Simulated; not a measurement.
```
! title: GeCl2 monolayer (1T): the cell at rest
! method: DFT LDA, scalar-relativistic, plane waves, PAW
! program: unnamed code
! settings of one run: cutoff 420 eV, 9×9×1 k-mesh, fixed occupations
! cost: 3 runs, 9.6 s in all on 8 threads of Arm Neoverse V2, shared host (the runs of this entry)
! notes: Values taken over the cell’s volume include its vacuum. The program’s warnings: xc potential rough in thin density. The starting cell was built on a prototype and not taken from a measurement.
! space group after relaxation (within 0.01 Å): P-3m1
! lattice constant a: 3.790 Å
! lattice constant b: 3.790 Å
! area per atom: 4.15 Å²
! gap on the k-mesh: 2.48 eV
CELL_PARAMETERS angstrom
3.79046 0.00000 0.00000
-1.89523 3.28263 0.00000
0.00000 0.00000 29.20000
ATOMIC_POSITIONS crystal
Ge 0.00000 0.00000 0.34247
Cl 0.33333 0.66667 0.39272
Cl 0.66667 0.33333 0.29221
```

[Logs are printed without paths, hosts, clocks, repeated set-up lines and the standing remarks that a program may print on its own settings, such as how far it seeks lower states.]

[Hosts, paths, dates, database ids (printed as entryN), source tags and the programs' standing remarks are cut or masked in the printed files.]
